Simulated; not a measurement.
Consider Zr2CO2 (MXene monolayer).

The cell holds 5 atoms: 1 C, 2 Zr and 2 O. Cell: a = 3.292 Å, b = 3.292 Å, c = 32.500 Å, α = 90.0°, β = 90.0°, γ = 120.0°. Vacuum lies along c.

```
C Zr O
1.0
     3.29175    0.00000    0.00000
    -1.64588    2.85074    0.00000
     0.00000    0.00000   32.50000
C Zr O
1 2 2
Direct
  0.00000 0.00000 0.50000
  0.33333 0.66667 0.54291
  0.66667 0.33333 0.45709
  0.66667 0.33333 0.57134
  0.33333 0.66667 0.42866
```

The structure was relaxed with PBE-D3(BJ). At the settings of the band run the largest force is still 0.07 eV/Å. The runs that relaxed it are not among those shown.

Gaps computed with an electronic-structure code without a self-energy: PBE 0.94 eV and PBE+SOC 0.93 eV.

What gap should G0W0 on PBE give (6×6×1 mesh, 244 empty bands, screening to 50 eV, PAW set soft_1 files)?

About 1.66 eV: on its mesh the run moves the gap from 0.94 eV by +0.72 eV. Bands and cutoff are finite, so the gap is not at the basis limit. The miss can reach some tenths of an eV and take either sign; the mesh is an error of its own. The mesh in the plane is coarse for a sheet; gap and any exciton binding can still move on denser ones. The many-body steps are scalar-relativistic: spin-orbit coupling is not in them.

Measured cost of this study's runs, whether or not they are used above (Zr2CO2, cutoff 420 eV), all on 4 threads of Arm Neoverse V1, shared host:

| run | level | atoms | k-mesh | empty bands | screening cutoff | frequencies | wall time |
| --- | --- | --- | --- | --- | --- | --- | --- |
| cell relaxation | PBE-D3(BJ) | 5 | 9×9×1 | – | – | – | 15 s |
| SCF and bands | PBE | 5 | 6×6×1 | – | – | – | 3 s |
| G0W0 | PBE | 5 | 6×6×1 | 244 | 50 eV | contour deformation | 43 s |
| SCF and bands | HSE06 | 5 | 6×6×1 | – | – | – | 59 s |
| SCF and bands | PBE, spin-orbit | 5 | 6×6×1 | – | – | – | 11 s |
| G0W0 | PBE | 5 | 6×6×1 | 102 | 28 eV | contour deformation | 17 s |
| G0W0 (altered settings) | PBE | 5 | 3×3×1 | 230 | 100 eV | contour deformation | 20 s |
| cell relaxation | PBE-D3(BJ) | 10 | 9×9×1 | – | – | – | 91 s |
| SCF and bands | PBE | 10 | 6×6×1 | – | – | – | 9.5 s |
| SCF | PBE | 10 | 12×12×1 | – | – | – | 12 s |
| G0W0 | PBE | 10 | 6×6×1 | 344 | 50 eV | contour deformation | 3.1 min |
| SCF and bands | HSE06 | 10 | 6×6×1 | – | – | – | 2.7 min |
| SCF and bands | PBE, spin-orbit | 10 | 6×6×1 | – | – | – | 44 s |
| G0W0 | PBE | 10 | 6×6×1 | 144 | 28 eV | contour deformation | 73 s |

[Paths, hosts, dates, memory and timing lines, banners, echoed tables and standing remarks are left out of the program output.]

[Logs are printed without paths, hosts, clocks, repeated set-up lines and the standing remarks that a program may print on its own settings, such as how far it seeks lower states.]

[Runs of the session that timed out or met a known fault of the program may be left out.]

[Cells called generated may have been cut or substituted from an entry of the Crystallography Open Database or the Materials Project.]

[Hosts, paths, dates, database ids (printed as entryN), source tags and the programs' standing remarks are cut or masked in the printed files.]
